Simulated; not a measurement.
**A ladder of settings on random alloy of the zinc-blende AlAs-InAs line, x = 0.125 (64 atoms)**

The cell holds 64 atoms: 28 Al, 32 As and 4 In. Its edges and angles: a = 11.575 Å, b = 11.575 Å, c = 11.575 Å, α = 90.0°, β = 90.0°, γ = 90.0°. It derives from AlAs (zinc-blende AlAs-InAs) and InAs, repeated 2×2×2. zinc-blende AlAs-InAs: 64 atoms, 4 of 32 Al sites given to In at random, cell and internal coordinates interpolated linearly between the end members (Vegard's rule); not relaxed, displaced by a Gaussian of 0.02 A. Lattice constants are starting values near those of PBE.

* method: Kohn-Sham DFT, PBE, PAW (set soft_2), plane waves (and 3 further levels or steps)
* program: unnamed code
* settings of one run: cutoff 420 eV, 1×1×1 k-mesh, Gaussian occupations, smearing width 0.025 eV, threads 4, repeats 1×1×1, PAW set soft 2
* cost: 6 runs, 10 min in all on 4 threads of Arm Neoverse V2, shared host (the runs of this entry)
* notes: One k-point samples the zone, so gaps and level spacings can miss the band edges. At 64 atoms the fastest of the runs at a preset level, support functions medium, takes roughly 5.8 times the time of plane waves (whose run also made extra analyses, so the like-for-like ratio is larger), in 13 SCF cycles against 7. The geometry was built by rule, was displaced at random and isn’t relaxed at this level: its force components are 0.46 eV/Å r.m.s. The host structure and its lattice constant were typed by rule, without a check against the phase diagram.
* free energy per atom: -3013.4517 eV/atom
* density: 3.868 g/cm³
* pressure: 0.415 GPa
* r.m.s. force component: 0.4613 eV/Å
* spacing of highest filled and lowest empty level: 1.366 eV
* wall time of the 6 DFT runs: 10 min

No finished run tests a higher cutoff or a denser k-mesh on its own, so convergence there is open. Of the numerical variants, support functions high (0.020 %) and support functions medium (0.056 %) stay within 1 % of the reference; cutoff 200 eV (6.9 %) lies over 1 %. Scf.occupations.method = "cold" had no effect here: forces stay within 0.002 meV/Å and the energy within 0.002 meV/atom.

[Hosts, paths, dates, database ids (printed as entryN), source tags and the programs' standing remarks are cut or masked in the printed files.]
